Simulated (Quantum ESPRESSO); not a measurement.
# LuInN2 (invented, started as alpha-NaFeO2): band edges, effective masses and transport

Aim: where do the bands of LuInN2 (invented, started as alpha-NaFeO2) have their extrema, how heavy are electrons and holes, and what Seebeck coefficient follows?

Program: Quantum ESPRESSO 7.5. Level of theory: DFT PBE, scalar-relativistic, plane waves, SSSP efficiency pseudopotentials. Results are calculated unless marked as measured.

This is a report of a sequence of runs, with most program output left out.

## 1. The starting structure

It takes space group R-3m (No. 166, trigonal). The conventional cell has a = 3.239 Å, b = 3.239 Å, c = 15.866 Å, α = 90.00°, β = 90.00°, γ = 120.00°. Nearest to In lie 6 N at 2.29 Å. Nearest to Lu lie 6 N at 2.29 Å. Nearest to N lie 3 Lu at 2.29 Å and 3 In at 2.29 Å. Farther neighbours and most contacts between anions are not listed.

As a file:

```cif
data_structure
_symmetry_space_group_name_H-M 'P 1'
_symmetry_Int_Tables_number 1
_cell_length_a 5.6093
_cell_length_b 5.6093
_cell_length_c 5.6093
_cell_angle_alpha 33.557
_cell_angle_beta 33.557
_cell_angle_gamma 33.557
_cell_volume 48.04
loop_
_atom_site_label
_atom_site_type_symbol
_atom_site_fract_x
_atom_site_fract_y
_atom_site_fract_z
_atom_site_occupancy
In1 In 0.00000 0.00000 0.00000 1
Lu2 Lu 0.50000 0.50000 0.50000 1
N3 N 0.25000 0.25000 0.25000 1
N4 N 0.75000 0.75000 0.75000 1
```

## 2. A first look on a coarse mesh

A coarse mesh with broad smearing shows cheaply whether there is a gap and how far the cell is from rest. The later settings follow from it.

Contents of probe.in:

```
 &control
    calculation='scf',
    prefix='x',
    outdir='./tmp',
    pseudo_dir='./pseudo',
    tprnfor=.true.,
    tstress=.true.,
    verbosity='high',
 /
 &system
    ibrav=0,
    nat=4,
    ntyp=3,
    ecutwfc=60.0,
    ecutrho=480.0,
    occupations='smearing',
    smearing='gaussian',
    degauss=0.01,
 /
 &electrons
    conv_thr=1.0d-07,
    mixing_beta=0.7,
    electron_maxstep=100,
 /
ATOMIC_SPECIES
 In    114.8180  In.upf
 Lu    174.9668  Lu.upf
 N      14.0070  N.upf
CELL_PARAMETERS angstrom
     1.619274876    0.934888786    5.288528000
    -1.619274876    0.934888786    5.288528000
     0.000000000   -1.869777571    5.288528000
ATOMIC_POSITIONS crystal
 In     0.000000000   0.000000000   0.000000000
 Lu     0.500000000   0.500000000   0.500000000
 N      0.250000000   0.250000000   0.250000000
 N      0.750000000   0.750000000   0.750000000
K_POINTS automatic
 6 6 6 0 0 0
```

The run is started by

```
OMP_NUM_THREADS=1 mpirun -n 4 pw.x -nk 4 -in probe.in > probe.out
```

Wall time 24 s (4 MPI ranks of Intel Xeon 6975P-C (Granite Rapids), shared host); peak memory 0.24 GiB.

Numbers from this step:

- free energy: -17218.9710 eV
- energy per atom: -4304.7427 eV
- volume per atom: 12.01 Å³
- pressure: 21.86 GPa
- gap on the ground-state mesh: 1.820 eV

Force by atom:

```
atom  x (eV/Å)  y (eV/Å)  z (eV/Å)   size
 In1     0.000     0.000     0.000  0.000
 Lu2     0.000     0.000     0.000  0.000
  N3     0.000     0.000    -0.190  0.190
  N4     0.000     0.000     0.190  0.190
```

The cell starts compressed (21.9 GPa), and the mesh shows a gap of 1.82 eV.

## 3. Relaxation

Band edges move by tens of meV for each per cent of volume, so cell and ions are relaxed before anything is read from the bands.

Contents of relax.in:

```
 &control
    calculation='vc-relax',
    prefix='x',
    outdir='./tmp',
    pseudo_dir='./pseudo',
    tprnfor=.true.,
    tstress=.true.,
    forc_conv_thr=2.0d-05,
    etot_conv_thr=1.0d-07,
    nstep=40,
 /
 &system
    ibrav=0,
    nat=4,
    ntyp=3,
    ecutwfc=60.0,
    ecutrho=480.0,
    occupations='fixed',
    nbnd=26,
 /
 &electrons
    conv_thr=1.0d-11,
    mixing_beta=0.7,
    electron_maxstep=100,
 /
 &ions
 /
 &cell
    press_conv_thr=0.1,
 /
ATOMIC_SPECIES
 In    114.8180  In.upf
 Lu    174.9668  Lu.upf
 N      14.0070  N.upf
CELL_PARAMETERS angstrom
     1.619274876    0.934888786    5.288528000
    -1.619274876    0.934888786    5.288528000
     0.000000000   -1.869777571    5.288528000
ATOMIC_POSITIONS crystal
 In     0.000000000   0.000000000   0.000000000
 Lu     0.500000000   0.500000000   0.500000000
 N      0.250000000   0.250000000   0.250000000
 N      0.750000000   0.750000000   0.750000000
K_POINTS automatic
 9 9 9 0 0 0
```

The run is started by

```
OMP_NUM_THREADS=1 mpirun -n 4 pw.x -nk 4 -in relax.in > relax.out
```

Run time: 13 min. Hardware: 4 MPI ranks; peak memory 0.31 GiB.

Relaxation path:

```
step  energy less that of the first step (eV)  largest force (eV/Å)  volume (Å³)
   1                                   0.0000                0.1914        48.04
   2                                  -0.3445                0.2489        53.59
   3                                  -0.3517                0.1665        53.34
   4                                  -0.3554                0.0516        53.19
   5                                  -0.3556                0.0205        53.22
   6                                  -0.3556                0.0079        53.24
   7                                  -0.3556                0.0009        53.25
   8                                  -0.3556                0.0001        53.25
   9                                  -0.3556                0.0002        53.25
  10                                  -0.3686                0.0011        53.25
```

```
conventional cell, symmetrised  before   after   change
                         a (Å)   3.239   3.387   +4.6 %
                         b (Å)   3.239   3.387   +4.6 %
                         c (Å)  15.866  16.082   +1.4 %
              volume (Å³/atom)   12.01   13.31  +10.8 %
```

The atoms that moved most (Å, as changes of fractional coordinates times the final cell):

```
atom     dx     dy      dz  length
  N4  0.000  0.000   0.020   0.020
  N3  0.000  0.000  -0.020   0.020
```

The relaxed structure:

```cif
data_structure
_symmetry_space_group_name_H-M 'P 1'
_symmetry_Int_Tables_number 1
_cell_length_a 5.7061
_cell_length_b 5.7061
_cell_length_c 5.7061
_cell_angle_alpha 34.525
_cell_angle_beta 34.525
_cell_angle_gamma 34.525
_cell_volume 53.25
loop_
_atom_site_label
_atom_site_type_symbol
_atom_site_fract_x
_atom_site_fract_y
_atom_site_fract_z
_atom_site_occupancy
In1 In 0.00000 0.00000 0.00000 1
Lu2 Lu 0.50000 0.50000 0.50000 1
N3 N 0.24874 0.24874 0.24874 1
N4 N 0.75126 0.75126 0.75126 1
```

Numbers from this step:

```yaml
free_energy: -17219.3472 eV
energy_per_atom: -4304.8368 eV
volume_per_atom: 13.31 Å³
pressure: -0.013 GPa
gap_on_the_ground_state_mesh: 1.210 eV
```

The relaxation ends with a largest force of 0.0011 eV/Å.

## 4. Ground state

The self-consistent density of the unstrained cell, on which its band runs build.

Contents of scf.in:

```
 &control
    calculation='scf',
    prefix='x',
    outdir='./tmp',
    pseudo_dir='./pseudo',
    tprnfor=.true.,
    tstress=.true.,
 /
 &system
    ibrav=0,
    nat=4,
    ntyp=3,
    ecutwfc=60.0,
    ecutrho=480.0,
    occupations='fixed',
    nbnd=26,
 /
 &electrons
    conv_thr=1.0d-12,
    mixing_beta=0.7,
    electron_maxstep=100,
 /
ATOMIC_SPECIES
 In    114.8180  In.upf
 Lu    174.9668  Lu.upf
 N      14.0070  N.upf
CELL_PARAMETERS angstrom
     1.693300925    0.977627745    5.360695482
    -1.693300925    0.977627745    5.360695482
     0.000000000   -1.955255490    5.360695482
ATOMIC_POSITIONS crystal
 In     0.000000000   0.000000000   0.000000000
 Lu     0.500000000   0.500000000   0.500000000
 N      0.248737837   0.248737837   0.248737837
 N      0.751262163   0.751262163   0.751262163
K_POINTS automatic
 9 9 9 0 0 0
```

The run is started by

```
OMP_NUM_THREADS=1 mpirun -n 4 pw.x -nk 4 -in scf.in > scf.out
```

It took 68 s on 4 MPI ranks; peak memory 0.27 GiB.

Numbers from this step:

* pressure: -0.009000 GPa

At this level the gap is 1.21 eV on the k-mesh of the self-consistent run, which can miss the band edges.

## 5. Band mesh and path

Transport needs the bands over the whole zone. They are solved at fixed density on 12×12×12 points, with empty bands.

nscf.in, as its differences from scf.in of step 4:

```diff
@@ -1,3 +1,4 @@
  &control
-    calculation='scf',
+  verbosity = 'high'
+    calculation='nscf',
     prefix='x',
@@ -5,6 +6,5 @@
     pseudo_dir='./pseudo',
-    tprnfor=.true.,
-    tstress=.true.,
  /
  &system
+  nbnd = 34
     ibrav=0,
@@ -15,5 +15,6 @@
     occupations='fixed',
-    nbnd=26,
  /
  &electrons
+  diago_full_acc = .true.
+  diago_thr_init = 1.0d-9
     conv_thr=1.0d-12,
@@ -36,2 +37,2 @@
 K_POINTS automatic
- 9 9 9 0 0 0
+ 12 12 12 0 0 0
```

The run is started by

```
OMP_NUM_THREADS=1 mpirun -n 4 pw.x -nk 4 -in nscf.in > nscf.out
```

It took 87 s on 4 MPI ranks; peak memory 0.23 GiB.

Numbers from this step:

| Item | Value |
| --- | --- |
| gap on the band mesh | 1.201 eV |

## 6. Bands along a path

Eigenvalues along a path through the zone show the dispersion between the points of the mesh.

A path through the symmetry points, for the eye.

bands.in, as its differences from nscf.in of step 5:

```diff
@@ -2,3 +2,3 @@
   verbosity = 'high'
-    calculation='nscf',
+    calculation='bands',
     prefix='x',
@@ -36,3 +36,12 @@
  N      0.751262163   0.751262163   0.751262163
-K_POINTS automatic
- 12 12 12 0 0 0
+K_POINTS crystal
+ 59
+   0.000000000  0.000000000  0.000000000 1
+   0.062500000  0.062500000  0.062500000 1
+   0.125000000  0.125000000  0.125000000 1
+   0.187500000  0.187500000  0.187500000 1
+   0.250000000  0.250000000  0.250000000 1
+   0.312500000  0.312500000  0.312500000 1
+   0.375000000  0.375000000  0.375000000 1
+   0.437500000  0.437500000  0.437500000 1
+      [... 51 more points cut here ...]
```

The run is started by

```
OMP_NUM_THREADS=1 mpirun -n 4 pw.x -nk 4 -in bands.in > bands.out
```

It took 27 s on 4 MPI ranks; peak memory 0.23 GiB.

Electronic bands along the path, in eV, zero at the Fermi or highest occupied level of the dense run; v1 is the highest filled band, c1 the lowest empty one:

```
     point     v4     v3     v2     v1    c1    c2    c3    c4
         Γ  -1.83  -0.34  -0.34  -0.17  1.20  4.34  4.78  4.78
   halfway  -1.96  -1.52  -0.16  -0.16  2.43  3.62  4.72  4.72
         T  -2.08  -2.08   0.00   0.00  2.90  3.71  4.63  4.63
   halfway  -2.11  -1.88  -1.45  -0.43  3.05  4.05  4.23  5.71
        H2  -2.98  -2.95  -1.27  -0.76  3.75  4.45  5.00  5.95
jump to H0  -2.98  -2.95  -1.27  -0.76  3.75  4.45  5.00  5.95
   halfway  -3.07  -2.44  -1.41  -1.08  3.76  4.01  5.53  6.39
         L  -3.11  -2.68  -0.94  -0.36  2.85  4.31  5.90  7.28
   halfway  -2.49  -2.07  -0.67  -0.55  2.99  3.56  5.62  5.96
         Γ  -1.83  -0.34  -0.34  -0.17  1.20  4.34  4.78  4.78
   halfway  -3.02  -1.65  -1.45  -0.70  3.26  4.21  4.66  6.45
        S0  -3.09  -2.85  -1.40  -0.79  3.71  4.57  5.20  5.59
jump to S2  -3.09  -2.85  -1.40  -0.79  3.71  4.57  5.20  5.59
   halfway  -2.49  -2.49  -1.24  -0.67  2.76  3.96  4.84  6.35
         F  -1.61  -1.56  -1.36  -1.31  2.26  3.12  4.70  6.96
   halfway  -2.76  -2.13  -0.39  -0.30  3.10  3.56  5.56  5.93
         Γ  -1.83  -0.34  -0.34  -0.17  1.20  4.34  4.78  4.78
```

The path shows an indirect gap of 1.20 eV (valence top at T, conduction bottom at Γ). The least direct gap is 1.38 eV.

## 7. Locating the extrema

An extremum need not lie on a mesh point. Small steps around each candidate give slope and curvature, and a Newton step moves towards the true extremum.

bands.in: that of step 6 with these lines changed.

```diff
@@ -37,11 +37,21 @@
 K_POINTS crystal
- 59
-   0.000000000  0.000000000  0.000000000 1
-   0.062500000  0.062500000  0.062500000 1
-   0.125000000  0.125000000  0.125000000 1
-   0.187500000  0.187500000  0.187500000 1
-   0.250000000  0.250000000  0.250000000 1
-   0.312500000  0.312500000  0.312500000 1
-   0.375000000  0.375000000  0.375000000 1
-   0.437500000  0.437500000  0.437500000 1
-      [... 51 more points cut here ...]
+ 19
+   0.000000000  0.083333333 -0.083333333 1
+   0.024453029  0.058880305 -0.083333333 1
+   0.014117963  0.097451296 -0.111569259 1
+   0.077414025  0.160747359 -0.005919308 1
+   0.027273810  0.076025338 -0.103299148 1
+   0.007307995  0.056059524 -0.063367519 1
+   0.072030885  0.120782413 -0.028593351 1
+  -0.037449080  0.011302449 -0.138073316 1
+   0.064722889  0.148056223 -0.048559165 1
+  -0.044757075  0.038576258 -0.158039130 1
+  -0.024453029  0.107786362 -0.083333333 1
+  -0.014117963  0.069215371 -0.055097408 1
+  -0.077414025  0.005919308 -0.160747359 1
+  -0.027273810  0.090641329 -0.063367519 1
+  -0.007307995  0.110607143 -0.103299148 1
+  -0.072030885  0.045884254 -0.138073316 1
+   0.037449080  0.155364218 -0.028593351 1
+  -0.064722889  0.018610444 -0.118107501 1
+   0.044757075  0.128090408 -0.008627537 1
```

Wall time 9.6 s (4 MPI ranks); peak memory 0.23 GiB; 37 s of CPU time.

## 8. Search between mesh points

Contents of bands.in:

```
 &control
  verbosity = 'high'
    calculation='bands',
    prefix='x',
    outdir='./tmp',
    pseudo_dir='./pseudo',
 /
 &system
  nbnd = 34
    ibrav=0,
    nat=4,
    ntyp=3,
    ecutwfc=60.0,
    ecutrho=480.0,
    occupations='fixed',
 /
 &electrons
  diago_full_acc = .true.
  diago_thr_init = 1.0d-9
    conv_thr=1.0d-12,
    mixing_beta=0.7,
    electron_maxstep=100,
 /
ATOMIC_SPECIES
 In    114.8180  In.upf
 Lu    174.9668  Lu.upf
 N      14.0070  N.upf
CELL_PARAMETERS angstrom
     1.693300925    0.977627745    5.360695482
    -1.693300925    0.977627745    5.360695482
     0.000000000   -1.955255490    5.360695482
ATOMIC_POSITIONS crystal
 In     0.000000000   0.000000000   0.000000000
 Lu     0.500000000   0.500000000   0.500000000
 N      0.248737837   0.248737837   0.248737837
 N      0.751262163   0.751262163   0.751262163
K_POINTS crystal
 19
   0.000000000  0.074849377 -0.074849377 1
   0.008151010  0.066698367 -0.074849377 1
   0.004705988  0.079555365 -0.084261352 1
   0.025804675  0.100654052 -0.049044702 1
   0.009091270  0.072413379 -0.081504648 1
   0.002435998  0.065758107 -0.068194106 1
   0.024010295  0.087332404 -0.056602716 1
  -0.012483027  0.050839082 -0.093096038 1
   0.021574296  0.096423673 -0.063257988 1
  -0.014919025  0.059930352 -0.099751309 1
  -0.008151010  0.083000387 -0.074849377 1
  -0.004705988  0.070143389 -0.065437402 1
  -0.025804675  0.049044702 -0.100654052 1
  -0.009091270  0.077285375 -0.068194106 1
  -0.002435998  0.083940647 -0.081504648 1
  -0.024010295  0.062366350 -0.093096038 1
   0.012483027  0.098859672 -0.056602716 1
  -0.021574296  0.053275081 -0.086440766 1
   0.014919025  0.089768402 -0.049947445 1
```

It took 10 s on 4 MPI ranks; peak memory 0.23 GiB; 39 s of CPU time.

## 9. Curvature at the band edges

The curvature is taken from levels at small steps around each extremum, in 13 directions and at two step lengths.

Contents of bands.in:

```
 &control
  verbosity = 'high'
    calculation='bands',
    prefix='x',
    outdir='./tmp',
    pseudo_dir='./pseudo',
 /
 &system
  nbnd = 34
    ibrav=0,
    nat=4,
    ntyp=3,
    ecutwfc=60.0,
    ecutrho=480.0,
    occupations='fixed',
 /
 &electrons
  diago_full_acc = .true.
  diago_thr_init = 1.0d-9
    conv_thr=1.0d-12,
    mixing_beta=0.7,
    electron_maxstep=100,
 /
ATOMIC_SPECIES
 In    114.8180  In.upf
 Lu    174.9668  Lu.upf
 N      14.0070  N.upf
CELL_PARAMETERS angstrom
     1.693300925    0.977627745    5.360695482
    -1.693300925    0.977627745    5.360695482
     0.000000000   -1.955255490    5.360695482
ATOMIC_POSITIONS crystal
 In     0.000000000   0.000000000   0.000000000
 Lu     0.500000000   0.500000000   0.500000000
 N      0.248737837   0.248737837   0.248737837
 N      0.751262163   0.751262163   0.751262163
K_POINTS crystal
 159
   0.000000000  0.000000000  0.000000000 1
   0.002155978 -0.002155978  0.000000000 1
   0.001244754  0.001244754 -0.002489509 1
   0.006825449  0.006825449  0.006825449 1
   0.002404681 -0.000644332 -0.001760348 1
   0.000644332 -0.002404681  0.001760348 1
   0.006350828  0.003301815  0.004826322 1
  -0.003301815 -0.006350828 -0.004826322 1
      [... 151 more points cut here ...]
```

Elapsed: 64 s, on 4 MPI ranks; peak memory 0.23 GiB; 4.3 min of CPU time.

This step gave:

```
gap                             : 1.201 eV
least direct gap at the extrema : 1.376 eV
```

Principal masses from central differences at 0.008 and 0.03 1/Å; none where several bands meet, where no mass tensor could be fitted or where the gap at the point is too small for a parabola; 0.04 and 0.08 1/Å away from Γ, extrapolated to zero step, since the plane-wave count jumps with k. Band extrema:

```
      band       point    k1      k2       k3  valleys in the zone  degeneracy  E - E_VBM (eV)  direct gap there (eV)  m1 (m_e)  m2 (m_e)  m3 (m_e)  DOS mass of one valley (m_e)  conductivity mass (m_e)  non-parabolicity (1/eV)
conduction           Γ     0       0        0                    1           1           1.201                  1.376     0.122     0.145     0.145                         0.137                    0.136                        -
   valence           T  -0.5    -0.5      0.5                    1           2               0                  2.896         -         -         -                             -                        -                        -
   valence  Γ-S_0 0.22     0  0.0743  -0.0743                    6           1         -0.0059                  2.261      0.32     0.619       3.2                         0.859                    0.594                        -
```

Cartesian directions of the cell. Directional masses, by row:

```
      band       point  branch from the edge  offset from the edge (eV)  m along 100 (m_e)  m along 010 (m_e)  m along 001 (m_e)  m along 110 (m_e)  m along 101 (m_e)  m along 011 (m_e)  m along 111 (m_e)
conduction           Γ                     1                          0              0.145              0.145              0.122              0.145              0.132              0.132              0.136
   valence           T                     1                          0              0.667              0.667               1.71              0.667               1.29              0.555               1.62
   valence           T                     2                          0              0.189              0.189               1.71              0.189              0.312              0.459              0.232
   valence  Γ-S_0 0.22                     1                          0              0.902              0.691              0.399               1.02               1.26               0.72               2.37
```

The band alignment (eV, zero at the valence-band maximum):

```
                    energy (eV)
      conduction Γ         1.20
         valence T         0.00
         valence T         0.00
valence Γ-S_0 0.22        -0.01
```

The refined gap is 1.201 eV, 9 meV under the value on the ground-state mesh, which misses an extremum. Spin–orbit coupling is left out, and with these heavy atoms it can move the edges and change the masses.

[end of part 1 of 2]

[Launcher and loader lines and one remark on files are left out of these logs.]

[Logs are printed without paths, hosts, clocks, repeated set-up lines and the standing remarks that a program may print on its own settings, such as how far it seeks lower states.]

[Hosts, paths, dates, database ids (printed as entryN), source tags and the programs' standing remarks are cut or masked in the printed files.]
